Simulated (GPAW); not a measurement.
# Collinear magnetic orders of MnGa7As8 (GaAs32 Mn2 d4p00) with GPAW

Does MnGa7As8 (GaAs32 Mn2 d4p00) prefer parallel or opposed moments, or none?

Main program and level: GPAW 26.7.0; PBE; plane waves with GPAW's PAW setups, scalar-relativistic.

## (1) The starting structure

The structure is orthorhombic, space group Cmm2 (No. 35). The conventional cell has a = 15.989 Å, b = 15.989 Å, c = 5.653 Å, α = 90.00°, β = 90.00°, γ = 90.00°. Nearest to Mn lie 4 As at 2.45 Å. Nearest to As lie 3 Ga at 2.45 Å and 1 Mn at 2.45 Å. Ga has 4 As at 2.45 Å nearest. Nearest to As lie 4 Ga at 2.45 Å. Nearest to As lie 4 Ga at 2.45 Å. substitutional dopants on the host's lattice, its constants typed without a cited source, atoms not relaxed. Farther neighbours are not listed.

The cell is a made-up one and need not be a known phase.

## (2) Run 1 (ferro ++)

Parallel moments need no larger cell; this start tests for a ferromagnetic state only.

order1.py

```python
import json
import numpy as np
from ase import Atoms
from ase.parallel import paropen, parprint
from gpaw import GPAW

atoms = Atoms(['Mn', 'As', 'Ga', 'As', 'Ga', 'As', 'Ga', 'As', 'Ga', 'As', 'Ga', 'As', 'Ga', 'As', 'Ga', 'As', 'Ga', 'As', 'Ga', 'As', 'Ga', 'As', 'Ga', 'As', 'Ga', 'As', 'Ga', 'As', 'Ga', 'As', 'Mn', 'As'],
    cell=[[11.306, 0.0, 0.0],
         [0.0, 11.306, 0.0],
         [0.0, 0.0, 5.653]],
    scaled_positions=[[0.0, 0.0, 0.0],
         [0.125, 0.125, 0.25],
         [0.0, 0.25, 0.5],
         [0.125, 0.375, 0.75],
         [0.25, 0.0, 0.5],
         [0.375, 0.125, 0.75],
         [0.25, 0.25, 0.0],
         [0.375, 0.375, 0.25],
         [0.0, 0.5, 0.0],
         [0.125, 0.625, 0.25],
         [0.0, 0.75, 0.5],
         [0.125, 0.875, 0.75],
         [0.25, 0.5, 0.5],
         [0.375, 0.625, 0.75],
         [0.25, 0.75, 0.0],
         [0.375, 0.875, 0.25],
         [0.5, 0.0, 0.0],
         [0.625, 0.125, 0.25],
         [0.5, 0.25, 0.5],
         [0.625, 0.375, 0.75],
         [0.75, 0.0, 0.5],
         [0.875, 0.125, 0.75],
         [0.75, 0.25, 0.0],
         [0.875, 0.375, 0.25],
         [0.5, 0.5, 0.0],
         [0.625, 0.625, 0.25],
         [0.5, 0.75, 0.5],
         [0.625, 0.875, 0.75],
         [0.75, 0.5, 0.5],
         [0.875, 0.625, 0.75],
         [0.75, 0.75, 0.0],
         [0.875, 0.875, 0.25]],
    pbc=True,
    magmoms=[4.5, 0.0, 0.0, 0.0, 0.0, 0.0, 0.0, 0.0, 0.0, 0.0, 0.0, 0.0, 0.0, 0.0, 0.0, 0.0, 0.0, 0.0, 0.0, 0.0, 0.0, 0.0, 0.0, 0.0, 0.0, 0.0, 0.0, 0.0, 0.0, 0.0, 4.5, 0.0])
atoms.calc = GPAW(mode={'name': 'pw', 'ecut': 450},
    xc='PBE',
    kpts={'size': (3, 3, 5), 'gamma': True},
    occupations={'name': 'fermi-dirac', 'width': 0.05},
    convergence={'density': 1e-05, 'energy': 1e-05},
    maxiter=200,
    mixer={'name': 'pulay', 'beta': 0.05, 'nmaxold': 6, 'weight': 50},
    symmetry={'tolerance': 1e-4},
    txt='order1.txt')
e = atoms.get_potential_energy(force_consistent=True)
res = {'free_energy': e, 'energy_sigma0': atoms.get_potential_energy(), 'fermi_energy': atoms.calc.get_fermi_level()}
res['moments'] = atoms.get_magnetic_moments().tolist()
res['total'] = atoms.get_magnetic_moment()
parprint('site moments (muB):', np.round(res['moments'], 3))
parprint(f"total moment: {res['total']:.3f} muB")
parprint(f'free energy: {e:.6f} eV')
atoms.calc.write('order1.gpw')
with paropen('results.json', 'w') as f:
    json.dump(res, f)
```

Launch:

```console
$ OMP_NUM_THREADS=1 mpirun -n 4 gpaw python order1.py > order1.log
```

Numbers of over 12 decimals in the logs are rounded to 6 here.

The log of the run:

```text
site moments (muB): [ 3.584e+00 -4.000e-02  1.500e-02 -3.000e-03  1.500e-02 -3.000e-03
  8.000e-03 -8.000e-03  1.100e-02 -2.000e-03  3.100e-02 -2.300e-02
  1.000e-03 -3.000e-03  1.100e-02 -2.000e-03  1.100e-02 -2.000e-03
  1.000e-03 -3.000e-03  3.100e-02 -2.300e-02  1.100e-02 -2.000e-03
  8.000e-03 -4.000e-02  1.500e-02 -2.300e-02  1.500e-02 -2.300e-02
  3.584e+00 -8.300e-02]
total moment: 8.000 muB
free energy: -142.784664 eV

--- order1.txt ---
Input parameters:
  mode=PW(ecut=450),
  convergence={'density': 1e-05, 'energy': 1e-05},
  kpts=MonkhorstPack(size=(3, 3, 5), gamma=True),
  maxiter=200,
  mixer=Pulay(name='pulay', nmaxold=6, beta=0.05, weight=50, sigma=0.015, g_ss=None),
  occupations=Occupations(name='fermi-dirac', width=0.05),
  symmetry=Symmetry(tolerance=0.0001),
  xc=XC(name='PBE')

Diagonalizing LCAO Hamiltonian
Converting LCAO to pw mode
        .---------------------------.
       /|                           |
      / |                           |
     /  |  As            As         |
    /   |       As            As    |
   /  Ga|           Ga              |
  /    As         As As         As  |
 *      .--Ga-------------Ga--------.
 |     / As As         As As       /
 | Ga /      Ga  Ga        Mn     /
 |   Ga Ga    As   Ga Ga    As   /
 |  /As            As           /
 | /      Ga            Ga     /
 |/                           /
 Mn------------Ga------------*

Atoms  # Å, Bohr magnetons
|    | symbol |        x |        y |        z |    initial magnetic moments |
|----|--------|----------|----------|----------|-----------------------------|
|  0 |     Mn | 0.000000 | 0.000000 | 0.000000 | ( 0.0000,  0.0000,  4.5000) |
|  1 |     As | 1.413250 | 1.413250 | 1.413250 | ( 0.0000,  0.0000,  0.0000) |
|  2 |     Ga | 0.000000 | 2.826500 | 2.826500 | ( 0.0000,  0.0000,  0.0000) |
|  3 |     As | 1.413250 | 4.239750 | 4.239750 | ( 0.0000,  0.0000,  0.0000) |
|  4 |     Ga | 2.826500 | 0.000000 | 2.826500 | ( 0.0000,  0.0000,  0.0000) |
|  5 |     As | 4.239750 | 1.413250 | 4.239750 | ( 0.0000,  0.0000,  0.0000) |
|  6 |     Ga | 2.826500 | 2.826500 | 0.000000 | ( 0.0000,  0.0000,  0.0000) |
|  7 |     As | 4.239750 | 4.239750 | 1.413250 | ( 0.0000,  0.0000,  0.0000) |
|  8 |     Ga | 0.000000 | 5.653000 | 0.000000 | ( 0.0000,  0.0000,  0.0000) |
|  9 |     As | 1.413250 | 7.066250 | 1.413250 | ( 0.0000,  0.0000,  0.0000) |
| 10 |     Ga | 0.000000 | 8.479500 | 2.826500 | ( 0.0000,  0.0000,  0.0000) |
| 11 |     As | 1.413250 | 9.892750 | 4.239750 | ( 0.0000,  0.0000,  0.0000) |
| 12 |     Ga | 2.826500 | 5.653000 | 2.826500 | ( 0.0000,  0.0000,  0.0000) |
| 13 |     As | 4.239750 | 7.066250 | 4.239750 | ( 0.0000,  0.0000,  0.0000) |
| 14 |     Ga | 2.826500 | 8.479500 | 0.000000 | ( 0.0000,  0.0000,  0.0000) |
| 15 |     As | 4.239750 | 9.892750 | 1.413250 | ( 0.0000,  0.0000,  0.0000) |
| 16 |     Ga | 5.653000 | 0.000000 | 0.000000 | ( 0.0000,  0.0000,  0.0000) |
| 17 |     As | 7.066250 | 1.413250 | 1.413250 | ( 0.0000,  0.0000,  0.0000) |
| 18 |     Ga | 5.653000 | 2.826500 | 2.826500 | ( 0.0000,  0.0000,  0.0000) |
| 19 |     As | 7.066250 | 4.239750 | 4.239750 | ( 0.0000,  0.0000,  0.0000) |
| 20 |     Ga | 8.479500 | 0.000000 | 2.826500 | ( 0.0000,  0.0000,  0.0000) |
| 21 |     As | 9.892750 | 1.413250 | 4.239750 | ( 0.0000,  0.0000,  0.0000) |
| 22 |     Ga | 8.479500 | 2.826500 | 0.000000 | ( 0.0000,  0.0000,  0.0000) |
| 23 |     As | 9.892750 | 4.239750 | 1.413250 | ( 0.0000,  0.0000,  0.0000) |
| 24 |     Ga | 5.653000 | 5.653000 | 0.000000 | ( 0.0000,  0.0000,  0.0000) |
| 25 |     As | 7.066250 | 7.066250 | 1.413250 | ( 0.0000,  0.0000,  0.0000) |
| 26 |     Ga | 5.653000 | 8.479500 | 2.826500 | ( 0.0000,  0.0000,  0.0000) |
| 27 |     As | 7.066250 | 9.892750 | 4.239750 | ( 0.0000,  0.0000,  0.0000) |
| 28 |     Ga | 8.479500 | 5.653000 | 2.826500 | ( 0.0000,  0.0000,  0.0000) |
| 29 |     As | 9.892750 | 7.066250 | 4.239750 | ( 0.0000,  0.0000,  0.0000) |
| 30 |     Mn | 8.479500 | 8.479500 | 0.000000 | ( 0.0000,  0.0000,  4.5000) |
| 31 |     As | 9.892750 | 9.892750 | 1.413250 | ( 0.0000,  0.0000,  0.0000) |

Unit cell  # Å
| periodic |         x |         y |        z |   lengths |    angles |
|----------|-----------|-----------|----------|-----------|-----------|
|      yes | 11.306000 |  0.000000 | 0.000000 | 11.306000 | 90.000000 |
|      yes |  0.000000 | 11.306000 | 0.000000 | 11.306000 | 90.000000 |
|      yes |  0.000000 |  0.000000 | 5.653000 |  5.653000 | 90.000000 |

Number of symmetries: 2

BZ-sampling:
  Number of BZ points: 45
  Number of IBZ points: 16

  Monkhorst-Pack size: [3, 3, 5]
  Monkhorst-Pack shift: [0, 0, 0]

K-points  # in reciprocal-cell coordinates
|     |                                coordinates |     weight |
|-----|--------------------------------------------|------------|
|   0 | (  0.00000000,   0.00000000,   0.00000000) | 0.02222222 |
|   1 | (  0.00000000,   0.00000000,   0.20000000) | 0.04444444 |
|   2 | (  0.00000000,   0.00000000,   0.40000000) | 0.04444444 |
|   3 | (  0.33333333,  -0.33333333,   0.00000000) | 0.04444444 |
|   4 | (  0.33333333,  -0.33333333,   0.20000000) | 0.08888889 |
|   5 | (  0.33333333,  -0.33333333,   0.40000000) | 0.08888889 |
|   6 | (  0.33333333,   0.00000000,  -0.40000000) | 0.08888889 |
|   7 | (  0.33333333,   0.00000000,  -0.20000000) | 0.08888889 |
|   8 | (  0.33333333,   0.00000000,   0.00000000) | 0.08888889 |
|   9 | (  0.33333333,   0.00000000,   0.20000000) | 0.08888889 |
| ... |                                            |            |
|  15 | (  0.33333333,   0.33333333,   0.40000000) | 0.04444444 |

Plane wave coefficients: 15715
Cutoff: 450.000000 eV

Spin-components: 2 (collinear spins)
Bands:           101
Projectors:      162
Spin-degeneracy: 1
Datatype:        complex128

Parallelization:
  kpt:    4
  domain: 1
  band:   1

Density:
  Valence electrons: 152.0
  Components: 2
  Grid points: [56 56 28]
  Charge: 0.0  # |e|

Potential:
  Grid points: [56 56 28]

species:
  Mn:
    name:    Manganese
    Z:       25.0
    valence: 15
    core:    10
    charge:  0.0  # [|e|]
    compensation charges:
      type: gauss
      rc: 0.38  # [Å]
      lmax: 2
    cutoffs:
      filter: 2.14  # [Å]
      core: 0.86  # [Å]
    projectors
    | kind |    occ | energy [eV] | rcut [Å] |
    |------|--------|-------------|----------|
    |   3s |  2.000 |     -85.859 |    1.275 |
    |   4s |  2.000 |      -5.106 |    1.275 |
    |   3p |  6.000 |     -54.597 |    1.281 |
    |   4p |  0.000 |      -1.371 |    1.281 |
    |   3d |  5.000 |      -6.771 |    1.138 |
    |    d |        |      20.441 |    1.138 |

    Using partial waves for Mn as LCAO basis

  As:
    name:    Arsenic
    Z:       33.0
    valence: 5
    core:    28
    charge:  0.0  # [|e|]
    compensation charges:
      type: gauss
      rc: 0.33  # [Å]
      lmax: 2
    cutoffs:
      filter: 1.87  # [Å]
      core: 2.96  # [Å]
    projectors
    | kind |    occ | energy [eV] | rcut [Å] |
    |------|--------|-------------|----------|
    |   4s |  2.000 |     -14.487 |    1.058 |
    |   4p |  3.000 |      -5.196 |    1.058 |
    |    s |        |      12.725 |    1.058 |
    |    p |        |      22.016 |    1.058 |
    |    d |        |       0.000 |    1.058 |

    Using partial waves for As as LCAO basis

  Ga:
    name:    Gallium
    Z:       31.0
    valence: 3
    core:    28
    charge:  0.0  # [|e|]
    compensation charges:
      type: gauss
      rc: 0.37  # [Å]
      lmax: 2
    cutoffs:
      filter: 2.06  # [Å]
      core: 4.17  # [Å]
    projectors
    | kind |    occ | energy [eV] | rcut [Å] |
    |------|--------|-------------|----------|
    |   4s |  2.000 |      -8.945 |    1.164 |
    |   4p |  1.000 |      -2.580 |    1.164 |
    |    s |        |      18.266 |    1.164 |
    |    p |        |      24.631 |    1.164 |
    |    d |        |       0.000 |    1.164 |

    Using partial waves for Ga as LCAO basis

Reference energy: -1787461.155153  # eV

eigensolver:
  PPCG
  Converge bands: occupied
  niter=2

density mixing:
  Pulay-Mixer
  Linear mixing parameters: 0.05
  Old densities: 6
  Fourier metric: weight=50, sigma=0.015

occupation numbers:
  Fermi-Dirac:
    width: 0.0500  # eV

poisson solver:
  ecut: 3600.000000  # eV

xc functional:
  name: PBE with 2 nearest neighbor stencil

convergence criteria:
- Maximum integral of absolute [dens]ity change: 1e-05 electrons / valence electron
- Maximum [total energy] change in last 3 cyles: 1e-05 eV / valence electron
- Maximum integral of absolute [eigenst]ate change: 4e-08 eV^2 / valence electron
maximum number of iterations: 200

SCF iterations
|iter     |      energy | eigst |  dens |  magmom |
|---------|-------------|-------|-------|---------|
|iter:   1|       0s | -144.057985 | -0.02 |       |  +9.0181|
|iter:   2|      32s | -143.622313 | -1.51 | -0.92 |  +8.9674|
|iter:   3|      64s | -143.111595 | -1.93 | -0.96 |  +8.8566|
|iter:   4|      97s | -142.853648 | -1.17 | -1.03 |  +8.3025|
|iter:   5|     129s | -142.792128 | -2.52 | -1.44 |  +8.2929|
|iter:   6|     161s | -142.835248 | -2.55 | -1.48 |  +8.0968|
|iter:   7|     193s | -142.759962 | -2.98 | -1.75 |  +8.1324|
|iter:   8|     226s | -142.767079 | -2.68 | -1.79 |  +7.9967|
|iter:   9|     259s | -142.765100 | -4.07 | -2.35 |  +8.0088|
|iter:  10|     292s | -142.764368 | -4.12 | -2.37 |  +8.0108|
[... 12 iterations left out ...]
|iter:  23|     708s | -142.766176c| -7.56c| -3.82 |  +7.9997|
|iter:  24|     741s | -142.766184c| -6.56 | -3.89 |  +8.0000|
|iter:  25|     774s | -142.766185c| -7.41c| -4.21 |  +8.0000|
|iter:  26|     794s | -142.766185c| -7.71c| -4.39 |  +8.0000|
|iter:  27|     811s | -142.766185c| -8.04c| -4.48 |  +8.0001|
|iter:  28|     828s | -142.766185c| -8.34c| -4.55 |  +8.0001|
|iter:  29|     844s | -142.766185c| -8.08c| -4.67 |  +8.0001|
|iter:  30|     861s | -142.766185c| -8.47c| -4.99 |  +8.0001|
|iter:  31|     878s | -142.766185c| -9.06c| -4.99 |  +8.0001|
|iter:  32|     894s | -142.766185c| -8.95c| -5.04c|  +8.0002|

Converged in 32 steps
Energy contributions relative to reference atoms: (reference = -1787461.155153)

Energy contributions:
  Kinetic:         415.621378
  Coulomb:        -368.954732
  Zero:              0.562742
  External:          0.000000
  Xc:             -189.977093
  Entropy:          -0.036958
  Spinorbit:         0.000000
  ----------------------------
  Free energy:    -142.784664
  Extrapolated:   -142.766185

dipole moment: (-112.082799, -112.082799, -111.977313)  # |e|*Ang

Total magnetic moment: (0.000000, 0.000000, 8.000162)

Local magnetic moments
|        x |        y |         z |
|----------|----------|-----------|
| 0.000000 | 0.000000 |  3.584111 |  # Mn   0
| 0.000000 | 0.000000 | -0.040452 |  # As   1
| 0.000000 | 0.000000 |  0.014749 |  # Ga   2
| 0.000000 | 0.000000 | -0.002924 |  # As   3
| 0.000000 | 0.000000 |  0.014749 |  # Ga   4
| 0.000000 | 0.000000 | -0.002924 |  # As   5
| 0.000000 | 0.000000 |  0.008173 |  # Ga   6
| 0.000000 | 0.000000 | -0.008208 |  # As   7
| 0.000000 | 0.000000 |  0.010807 |  # Ga   8
| 0.000000 | 0.000000 | -0.002354 |  # As   9
| 0.000000 | 0.000000 |  0.031052 |  # Ga  10
| 0.000000 | 0.000000 | -0.023036 |  # As  11
| 0.000000 | 0.000000 |  0.000981 |  # Ga  12
| 0.000000 | 0.000000 | -0.002924 |  # As  13
| 0.000000 | 0.000000 |  0.010807 |  # Ga  14
| 0.000000 | 0.000000 | -0.002334 |  # As  15
[...]
| 0.000000 | 0.000000 |  0.010807 |  # Ga  22
| 0.000000 | 0.000000 | -0.002334 |  # As  23
| 0.000000 | 0.000000 |  0.008173 |  # Ga  24
| 0.000000 | 0.000000 | -0.040452 |  # As  25
| 0.000000 | 0.000000 |  0.014749 |  # Ga  26
| 0.000000 | 0.000000 | -0.023036 |  # As  27
| 0.000000 | 0.000000 |  0.014749 |  # Ga  28
| 0.000000 | 0.000000 | -0.023036 |  # As  29
| 0.000000 | 0.000000 |  3.584111 |  # Mn  30
| 0.000000 | 0.000000 | -0.082711 |  # As  31

Fermi level: 4.867
Eigenvalues  # (at kpt = [0.000, 0.000, 0.000])
| band index |      eig [eV] | occ [0-1] |      eig [eV] | occ [0-1] |
|------------|---------------|-----------|---------------|-----------|
|          0 |       -76.254 |     1.000 |       -72.293 |     1.000 |
|        ... |               |           |               |           |
|         68 |         3.251 |     1.000 |         3.619 |     1.000 |
|         69 |         3.332 |     1.000 |         4.400 |     1.000 |
|         70 |         3.414 |     1.000 |         4.412 |     1.000 |
|         71 |         3.582 |     1.000 |         4.521 |     0.999 |
|         72 |         3.761 |     1.000 |         5.448 |     0.000 |
|         73 |         3.791 |     1.000 |         5.530 |     0.000 |
|         74 |         3.828 |     1.000 |         5.788 |     0.000 |
|         75 |         3.942 |     1.000 |         5.862 |     0.000 |
|         76 |         4.190 |     1.000 |         5.910 |     0.000 |
|         77 |         4.261 |     1.000 |         5.923 |     0.000 |
|         78 |         4.655 |     0.986 |         6.110 |     0.000 |
|         79 |         5.436 |     0.000 |         6.179 |     0.000 |
|         80 |         5.453 |     0.000 |         6.221 |     0.000 |
|         81 |         5.661 |     0.000 |         6.626 |     0.000 |
|         82 |         5.733 |     0.000 |         6.797 |     0.000 |
|        ... |               |           |               |           |
|        100 |         8.631 |     0.000 |         8.765 |     0.000 |

No gap
No difference between direct/indirect transitions
```

It took 16 min on 4 MPI ranks of Arm Neoverse V1, shared host; peak memory 2.7 GiB; 63 min of CPU time.

Spin moment in the augmentation sphere by element, in μB:

```
element  atoms   mean  spread (r.m.s.)  least  largest
     Mn      2   3.58             0.00   3.58     3.58
     As     16  -0.02             0.02  -0.08     0.00
     Ga     14   0.01             0.01   0.00     0.03
```

The atoms farthest from the mean of their element:

```
atom       x, y, z (Å)  spin moment in the augmentation sphere (μB)
As32  9.89, 9.89, 1.41                                        -0.08
 As2  1.41, 1.41, 1.41                                        -0.04
As26  7.07, 7.07, 1.41                                        -0.04
Ga21  8.48, 0.00, 2.83                                         0.03
Ga11  0.00, 8.48, 2.83                                         0.03
As24  9.89, 4.24, 1.41                                         0.00
As16  4.24, 9.89, 1.41                                         0.00
As10  1.41, 7.07, 1.41                                         0.00
```

Numbers from this step:

```
magnetization : 8.000 μB
final state   : ferromagnetic
```

After 32 cycles the largest moment stands at 3.58 μB.

(Continued in part 2 of 2.)

[Logs and program files are shortened in this print: banners, set-up blocks, solver, clock and traceback lines can be left out without a mark of their own.]

[Logs are printed without paths, hosts, clocks, repeated set-up lines and the standing remarks that a program may print on its own settings, such as how far it seeks lower states.]

[Hosts, paths, dates, database ids (printed as entryN), source tags and the programs' standing remarks are cut or masked in the printed files.]

[Where a cell is said to come from a database of computed structures, the database is the Materials Project.]
